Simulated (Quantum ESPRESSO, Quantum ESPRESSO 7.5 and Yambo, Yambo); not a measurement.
## Excitons of TlTe (GaSe-type monolayer): kernels and approximations

Wanted: excitons and ε₂ of TlTe (GaSe-type monolayer), with cost.

Main program and level: Quantum ESPRESSO 7.5 and Yambo 5.3.0; PBE and many-body steps on it, plane waves.

Most raw output is cut from this account.

## Step 1: Set-up

The cell holds 4 atoms: 2 Tl and 2 Te. Cell: a = 4.544 Å, b = 4.544 Å, c = 19.000 Å, α = 90.0°, β = 90.0°, γ = 120.0°. Vacuum lies along c.

The structure was relaxed with PBE. The runs that relaxed it are not among those shown. Spin-orbit coupling is left out unless a step names it.

## Step 2: Empty states on the mesh, 6×6×1 mesh, 73 bands

This step: Quantum ESPRESSO 7.5; DFT, PBE, plane waves, norm-conserving pseudopotentials.

The sums over transitions need many empty states on a uniform mesh; this step solves for them.

Input file pw.in:

```
&control
  calculation = 'nscf'
  prefix = 'x'
  outdir = 'o'
  pseudo_dir = 'pseudo'
/
&system
  ibrav = 0
  nat = 4
  ntyp = 2
  ecutwfc = 68.0
  nbnd = 73
  force_symmorphic = .true.
/
&electrons
  conv_thr = 1e-9
  electron_maxstep = 80
  diago_full_acc = .true.
  diago_thr_init = 5e-6
/
ATOMIC_SPECIES
  Tl 204.38 Tl.upf
  Te 127.6 Te.upf
CELL_PARAMETERS angstrom
  4.5437138309 -0.0000000002 0.0000000000
  -2.2718569153 3.9349716052 0.0000000000
  0.0000000000 0.0000000000 19.0000000000
ATOMIC_POSITIONS crystal
  Tl 0.3333333333 0.6666666667 0.5768673338
  Tl 0.3333333333 0.6666666667 0.4231326662
  Te 0.6666666667 0.3333333333 0.6494308644
  Te 0.6666666667 0.3333333333 0.3505691356
K_POINTS automatic
  6 6 1 0 0 0
```

Launch:

```console
$ OMP_NUM_THREADS=1 mpirun -n 4 pw.x -nk 4 -in pw.in > pw.out
```

The job ended after 23 s (4 MPI ranks of Arm Neoverse V2, shared host; peak memory 0.99 GiB).

Numbers from this step:

| Quantity | Value |
| --- | --- |
| gap | 0.4535 eV |
| k of the valence top | 0, 0.1667, 0 |
| k of the conduction bottom | 0, 0, 0 |
| least direct gap | 0.5152 eV |
| k points computed | 7 |
| lowest point of the top converged band, above the valence top | 15.51 eV |

On this mesh the gap is 0.454 eV.

The density comes from a self-consistent run that is not shown.

## Step 3: Conversion and set-up

This step: Yambo 5.3.0; conversion and set-up on PBE, plane waves, norm-conserving pseudopotentials.

The states are converted to the many-body program's format and the q mesh is built.

Launch:

```console
$ (cd o/x.save; p2y > p2y.log; mv SAVE ../..); yambo > setup.log
```

## Step 4: Screening and self-energy, 6×6×1 mesh, 73 bands, screening to 54.4 eV

G0W0 replaces the xc potential by the self-energy, built once from these orbitals. Only a window of levels is corrected, while the sums run over the empty bands that the input names.

This step: G0W0 on PBE, plane waves, norm-conserving pseudopotentials.

Input file gw1.in:

```
HF_and_locXC
gw0
dyson
ppa
em1d
rim_cut
rim_w
RandQpts= 3000000
RandGvec= 100 RL
CUTGeo= "slab z"
RandGvecW= 9 RL
EXXRLvcs= 68 Ry
VXCRLvcs= 272 Ry
Chimod= "HARTREE"
% BndsRnXp
 1 | 73 |
%
NGsBlkXp= 4 Ry
% LongDrXp
 1 | 1 | 0 |
%
% GbndRnge
 1 | 73 |
%
DysSolver= "n"
ExtendOut
PPAPntXp= 27.21138 eV
% QPkrange
 1 | 7 | 25 | 31 |
%
```

Launch:

```console
$ OMP_NUM_THREADS=1 mpirun -n 4 yambo -F gw1.in -J gw1 -C gw1 > gw1.log
```

This step gave:

```yaml
g0w0_gap_on_the_mesh: 1.224 eV
starting_gap_on_the_mesh: 0.4535 eV
k_of_the_valence_top: 0, 0.1667, 0
k_of_the_conduction_bottom: 0, 0, 0
least_direct_g0w0_gap_on_the_computed_points: 1.254 eV
```

The gap on the mesh goes from 0.45 eV to 1.22 eV, a correction of +0.77 eV.

The gap opens by 0.771 eV; the next steps shift the empty bands rigidly by 0.739 eV, the correction at the start's least direct gap.

## Step 5: Excitons

Light makes an electron and a hole together. The Bethe-Salpeter equation adds their screened attraction and their exchange, in a window of bands around the gap.

This step: Bethe-Salpeter equation on PBE with a scissors shift, plane waves, norm-conserving pseudopotentials.

Input file bse2.in:

```
optics
bss
bse
em1s
dipoles
rim_cut
rim_w
RandQpts= 3000000
RandGvec= 100 RL
CUTGeo= "slab z"
RandGvecW= 9 RL
Chimod= "HARTREE"
BSKmod= "SEX"
BSEmod= "resonant"
BSSmod= "d"
BSENGexx= 30 Ry
BSENGBlk= 4 Ry
% BSEQptR
 1 | 1 |
%
% BSEBands
 24 | 34 |
%
% BEnRange
 0 | 6 | eV
%
% BDmRange
 0.1 | 0.1 | eV
%
BEnSteps= 121
% BLongDir
 1 | 0 | 0 |
%
% BndsRnXs
 1 | 49 |
%
NGsBlkXs= 4 Ry
% LongDrXs
 1 | 1 | 0 |
%
% KfnQP_E
 0.739 | 1.0 | 1.0 |
%
WRbsWF
```

Launch:

```console
$ OMP_NUM_THREADS=1 mpirun -n 4 yambo -F bse2.in -J bse2 -C bse2 > bse2.log
```

Numbers from this step:

| Property | Result |
| --- | --- |
| transitions in the window | 1080 |
| direct gap of the transition levels | 1.254 eV |
| lowest state | 0.7600 eV |
| first strong exciton (over a fiftieth of the strongest listed) | 0.9431 eV |
| binding of the lowest state below the direct gap | 0.4942 eV |

The lowest state lies at 0.760 eV, 0.494 eV under the direct gap.

Lines within 3 meV are set at the lowest of them, and the highest group, which the list may cut short, is left out. Exciton lines, with heights relative to the strongest:

```csv
position (eV),lines merged,"strength, relative"
0.760,1,0.0
0.943,1,100
1.001,1,18
1.063,1,0.0
1.118,1,0.0
1.304,2,0.0
1.363,2,0.0
1.383,1,0.0
1.405,1,0.0
1.629,2,0.0
1.647,2,0.0
1.665,1,0.0
1.754,1,0.0
1.774,1,0.0
1.790,4,0.0
```

Sheet polarisability (bohr); field along x; broadening 0.1 eV; transition window only. Limits: finite bands, cutoff and mesh; exchange with frozen shells missing; no spin-orbit coupling; exciton not shown settled in the k mesh. The Im polarisability of the sheet by photon energy; read off at these points:

```csv
photon energy (eV),BSE,no electron-hole interaction
0.00,0.731,0.324
0.15,0.955,0.378
0.30,1.33,0.449
0.50,2.41,0.588
0.65,4.72,0.749
0.80,13.6,1.01
0.95,41.1,1.46
1.15,9.94,2.99
1.30,5.05,7.06
1.45,4.60,26.5
1.60,6.81,21.5
1.80,27.0,5.19
1.90,40.7,3.90
1.95,37.5,3.68
2.10,28.9,4.20
2.25,22.1,7.64
2.45,18.0,29.2
2.60,9.78,29.2
2.75,7.23,24.2
2.90,6.27,18.6
3.10,8.17,18.4
3.25,21.2,11.3
3.30,27.3,10.1
3.40,19.8,8.58
3.55,20.1,6.94
3.75,13.4,11.6
3.90,8.23,21.0
4.05,5.25,19.6
4.20,6.32,17.1
4.40,8.90,13.1
4.55,10.6,6.60
4.70,9.66,6.68
4.85,6.60,8.59
5.05,15.0,10.2
5.10,16.1,10.9
5.20,13.5,12.4
5.35,7.98,10.6
5.50,5.61,11.6
5.70,8.39,15.4
5.85,6.22,12.6
6.00,4.55,7.01
```

## Step 6: Levels from G0W0

This step: Bethe-Salpeter equation on PBE with G0W0 levels, plane waves, norm-conserving pseudopotentials.

bse3.in, as its differences from bse2.in of step 5:

```diff
@@ -21,6 +21,6 @@
 % BSEBands
- 24 | 34 |
+ 25 | 31 |
 %
 % BEnRange
- 0 | 6 | eV
+ 0 | 5 | eV
 %
@@ -29,3 +29,3 @@
 %
-BEnSteps= 121
+BEnSteps= 101
 % BLongDir
@@ -40,5 +40,3 @@
 %
-% KfnQP_E
- 0.739 | 1.0 | 1.0 |
-%
+KfnQPdb= "E < ./gw1/ndb.QP"
 WRbsWF
```

Launch:

```console
$ OMP_NUM_THREADS=1 mpirun -n 4 yambo -F bse3.in -J bse3,bse2_W -C bse3 > bse3.log
```

This step gave:

```
transitions in the window                                      : 360
direct gap of the transition levels                            : 1.254 eV
lowest state                                                   : 0.7677 eV
first strong exciton (over a fiftieth of the strongest listed) : 0.8634 eV
binding of the lowest state below the direct gap               : 0.4867 eV
```

The lowest state lies at 0.768 eV, 0.487 eV under the direct gap.

## Step 7: Triplet (no exchange term)

This step: Bethe-Salpeter equation on PBE with a scissors shift, plane waves, norm-conserving pseudopotentials.

bse4.in, as its differences from bse3.in of step 6:

```diff
@@ -15,3 +15,3 @@
 BSSmod= "d"
-BSENGexx= 30 Ry
+BSENGexx= 1 RL
 BSENGBlk= 4 Ry
@@ -40,3 +40,5 @@
 %
-KfnQPdb= "E < ./gw1/ndb.QP"
+% KfnQP_E
+ 0.739 | 1.0 | 1.0 |
+%
 WRbsWF
```

Launch:

```console
$ OMP_NUM_THREADS=1 mpirun -n 4 yambo -F bse4.in -J bse4,bse2_W -C bse4 > bse4.log
```

The lowest triplet lies at 0.664 eV; without spin-orbit coupling triplets are dark, so no spectrum is read.

## Step 8: Beyond Tamm-Dancoff

bse5.in, as its differences from bse4.in of step 7:

```diff
@@ -13,5 +13,5 @@
 BSKmod= "SEX"
-BSEmod= "resonant"
+BSEmod= "coupling"
 BSSmod= "d"
-BSENGexx= 1 RL
+BSENGexx= 30 Ry
 BSENGBlk= 4 Ry
```

Launch:

```console
$ OMP_NUM_THREADS=1 mpirun -n 4 yambo -F bse5.in -J bse5,bse2_W -C bse5 > bse5.log
```

Numbers from this step:

```yaml
transitions_in_the_window: 360
direct_gap_of_the_transition_levels: 1.254 eV
lowest_state: 0.7451 eV
first_strong_exciton_over_a_fiftieth_of_the_strongest_listed: 0.9426 eV
binding_of_the_lowest_state_below_the_direct_gap: 0.5091 eV
```

The lowest state lies at 0.745 eV, 0.509 eV under the direct gap.

The Im polarisability of the sheet has structure finer than the step of the table below, so its rows give means over 0.2 eV, whole bins alone (the curve runs from 0 to 5 eV). Peaks (eV: height): BSE 0.95: 38.3, 1.90: 36.4, 3.30: 22.3; no electron-hole interaction 1.50: 36.1, 2.65: 31.0, 3.00: 26.8, 3.90: 20.1.

Sheet polarisability (bohr); field along x; broadening 0.1 eV; transition window only. Limits: finite bands, cutoff and mesh; exchange with frozen shells missing; no spin-orbit coupling; exciton not shown settled in the k mesh. Table of Im polarisability of the sheet by photon energy; means over each step:

```csv
photon energy (eV),BSE,no electron-hole interaction
0.2,0.483,0.127
0.4,1.26,0.276
0.6,3.33,0.485
0.8,14.8,0.834
1.0,28.3,1.58
1.2,7.45,3.99
1.4,4.07,18.6
1.6,6.52,22.4
1.8,24.5,5.52
2.0,30.2,3.67
2.2,21.8,6.31
2.4,16.6,21.9
2.6,8.14,29.7
2.8,5.25,20.9
3.0,5.01,23.0
3.2,12.5,13.0
3.4,17.4,8.23
3.6,11.6,7.71
3.8,7.10,15.2
4.0,3.01,17.2
4.2,2.72,14.7
4.4,3.52,8.35
4.6,3.86,3.64
4.8,2.03,3.28
```

## Step 9: Finite momentum (q 2)

bse6.in, as its differences from bse5.in of step 8:

```diff
@@ -13,3 +13,3 @@
 BSKmod= "SEX"
-BSEmod= "coupling"
+BSEmod= "resonant"
 BSSmod= "d"
@@ -18,3 +18,3 @@
 % BSEQptR
- 1 | 1 |
+ 2 | 2 |
 %
@@ -24,3 +24,3 @@
 % BEnRange
- 0 | 5 | eV
+ 0 | 4 | eV
 %
@@ -29,3 +29,3 @@
 %
-BEnSteps= 101
+BEnSteps= 81
 % BLongDir
```

Launch:

```console
$ OMP_NUM_THREADS=1 mpirun -n 4 yambo -F bse6.in -J bse6,bse2_W -C bse6 > bse6.log
```

Numbers from this step:

- transitions in the window: 360
- lowest state: 0.6836 eV
- first strong exciton (over a fiftieth of the strongest listed): 1.618 eV

The lowest state lies at 0.684 eV.

Sheet polarisability (bohr); longitudinal response along q; broadening 0.1 eV; transition window only; momentum transfer q number 2. Limits: finite bands, cutoff and mesh; exchange with frozen shells missing; no spin-orbit coupling; exciton not shown settled in the k mesh. Im polarisability of the sheet against photon energy; read off at these points:

```csv
photon energy (eV),BSE,no electron-hole interaction
0.00,0.0221,0.0248
0.15,0.0234,0.0262
0.30,0.0248,0.0277
0.40,0.0258,0.0288
0.55,0.0276,0.0306
0.70,0.0297,0.0326
0.85,0.0322,0.0349
0.95,0.0342,0.0366
1.10,0.0380,0.0395
1.25,0.0435,0.0430
1.40,0.0522,0.0473
1.50,0.0636,0.0508
1.65,0.111,0.0575
1.80,0.186,0.0676
1.95,0.196,0.0860
2.05,0.226,0.112
2.20,0.190,0.221
2.35,0.234,0.306
2.50,0.244,0.425
2.60,0.272,0.417
2.75,0.399,0.322
2.90,0.860,0.376
3.05,0.851,0.384
3.15,0.968,0.465
3.20,1.00,0.491
3.30,0.932,0.644
3.45,1.17,1.16
3.50,1.23,1.13
3.60,1.00,1.28
3.70,0.615,1.48
3.85,0.659,1.63
3.90,0.674,1.66
4.00,0.439,1.90
```

## Step 10: Finite momentum (q 3)

bse7.in, as its differences from bse6.in of step 9:

```diff
@@ -18,3 +18,3 @@
 % BSEQptR
- 2 | 2 |
+ 3 | 3 |
 %
```

Launch:

```console
$ OMP_NUM_THREADS=1 mpirun -n 4 yambo -F bse7.in -J bse7,bse2_W -C bse7 > bse7.log
```

This step gave:

- transitions in the window: 360
- lowest state: 0.8773 eV
- first strong exciton (over a fiftieth of the strongest listed): 1.478 eV

The lowest state lies at 0.877 eV.

## Step 11: RPA with local fields (no direct term)

Input file bse8.in:

```
optics
bss
bse
em1s
dipoles
rim_cut
rim_w
RandQpts= 3000000
RandGvec= 100 RL
CUTGeo= "slab z"
RandGvecW= 9 RL
Chimod= "HARTREE"
BSKmod= "HARTREE"
BSEmod= "resonant"
BSSmod= "h"
BSENGexx= 30 Ry
BSENGBlk= 4 Ry
% BSEQptR
 1 | 1 |
%
% BSEBands
 24 | 34 |
%
% BEnRange
 0 | 6 | eV
%
% BDmRange
 0.1 | 0.1 | eV
%
BEnSteps= 121
% BLongDir
 1 | 0 | 0 |
%
% BndsRnXs
 1 | 49 |
%
NGsBlkXs= 4 Ry
% LongDrXs
 1 | 1 | 0 |
%
% KfnQP_E
 0.739 | 1.0 | 1.0 |
%
BSHayTrs= -0.02
```

Launch:

```console
$ OMP_NUM_THREADS=1 mpirun -n 4 yambo -F bse8.in -J bse8,bse2_W -C bse8 > bse8.log
```

This step gave:

```
transitions in the window           : 1080
direct gap of the transition levels : 1.254 eV
```

## Step 12: Bands beyond the database

Input file bse9.in:

```
optics
bss
bse
em1s
dipoles
rim_cut
rim_w
RandQpts= 3000000
RandGvec= 100 RL
CUTGeo= "slab z"
RandGvecW= 9 RL
Chimod= "HARTREE"
BSKmod= "SEX"
BSEmod= "resonant"
BSSmod= "d"
BSENGexx= 30 Ry
BSENGBlk= 4 Ry
% BSEQptR
 1 | 1 |
%
% BSEBands
 29 | 93 |
%
% BEnRange
 0 | 4 | eV
%
% BDmRange
 0.1 | 0.1 | eV
%
BEnSteps= 81
% BLongDir
 1 | 0 | 0 |
%
% BndsRnXs
 1 | 49 |
%
NGsBlkXs= 4 Ry
% LongDrXs
 1 | 1 | 0 |
%
% KfnQP_E
 0.739 | 1.0 | 1.0 |
%
WRbsWF
```

Launch:

```console
$ OMP_NUM_THREADS=1 mpirun -n 4 yambo -F bse9.in -J bse9,bse2_W -C bse9 > bse9.log
```

The run stopped with an error.

The fault put into this input: bands beyond the database.

## Step 13: Empty states on the mesh, 9×9×1 mesh, 40 bands

This step: Quantum ESPRESSO 7.5; DFT, PBE, plane waves, norm-conserving pseudopotentials.

pw.in, as its differences from that of step 2:

```diff
@@ -11,3 +11,3 @@
   ecutwfc = 68.0
-  nbnd = 73
+  nbnd = 40
   force_symmorphic = .true.
@@ -33,2 +33,2 @@
 K_POINTS automatic
-  6 6 1 0 0 0
+  9 9 1 0 0 0
```

Launch:

```console
$ OMP_NUM_THREADS=1 mpirun -n 4 pw.x -nk 4 -in pw.in > pw.out
```

It took 13 s on 4 MPI ranks; peak memory 0.78 GiB.

Numbers from this step:

```
gap                                                           : 0.4164 eV
k of the valence top                                          : 0, 0.1111, 0
k of the conduction bottom                                    : 0, 0, 0
least direct gap                                              : 0.5152 eV
k points computed                                             : 12
lowest point of the top converged band, above the valence top : 6.934 eV
```

On this mesh the gap is 0.416 eV.

## Step 14: Conversion and set-up

This step: Yambo 5.3.0; conversion and set-up on PBE, plane waves, norm-conserving pseudopotentials.

Launch:

```console
$ (cd o/x.save; p2y > p2y.log; mv SAVE ../..); yambo > setup.log
```

## Step 15: k mesh (9×9×1)

This step: Bethe-Salpeter equation on PBE with a scissors shift, plane waves, norm-conserving pseudopotentials.

bse10.in, as its differences from bse9.in of step 12:

```diff
@@ -21,6 +21,6 @@
 % BSEBands
- 29 | 93 |
+ 25 | 33 |
 %
 % BEnRange
- 0 | 4 | eV
+ 0 | 5 | eV
 %
@@ -29,3 +29,3 @@
 %
-BEnSteps= 81
+BEnSteps= 101
 % BLongDir
@@ -34,3 +34,3 @@
 % BndsRnXs
- 1 | 49 |
+ 1 | 40 |
 %
```

Launch:

```console
$ OMP_NUM_THREADS=1 mpirun -n 4 yambo -F bse10.in -J bse10 -C bse10 > bse10.log
```

Numbers from this step:

- transitions in the window: 1620
- direct gap of the transition levels: 1.254 eV
- lowest state: 0.7736 eV
- first strong exciton (over a fiftieth of the strongest listed): 0.9982 eV
- binding of the lowest state below the direct gap: 0.4806 eV

The lowest state lies at 0.774 eV, 0.481 eV under the direct gap.

The window of bands is narrower than in the first exciton run, so this row is not like for like with it.

(Part 1 of 2 ends here.)

[Paths, hosts, dates, memory and timing lines, banners, echoed tables and standing remarks are left out of the program output.]

[Logs are printed without paths, hosts, clocks, repeated set-up lines and the standing remarks that a program may print on its own settings, such as how far it seeks lower states.]

[Runs of the session that timed out or met a known fault of the program may be left out.]

[Hosts, paths, dates, database ids (printed as entryN), source tags and the programs' standing remarks are cut or masked in the printed files.]
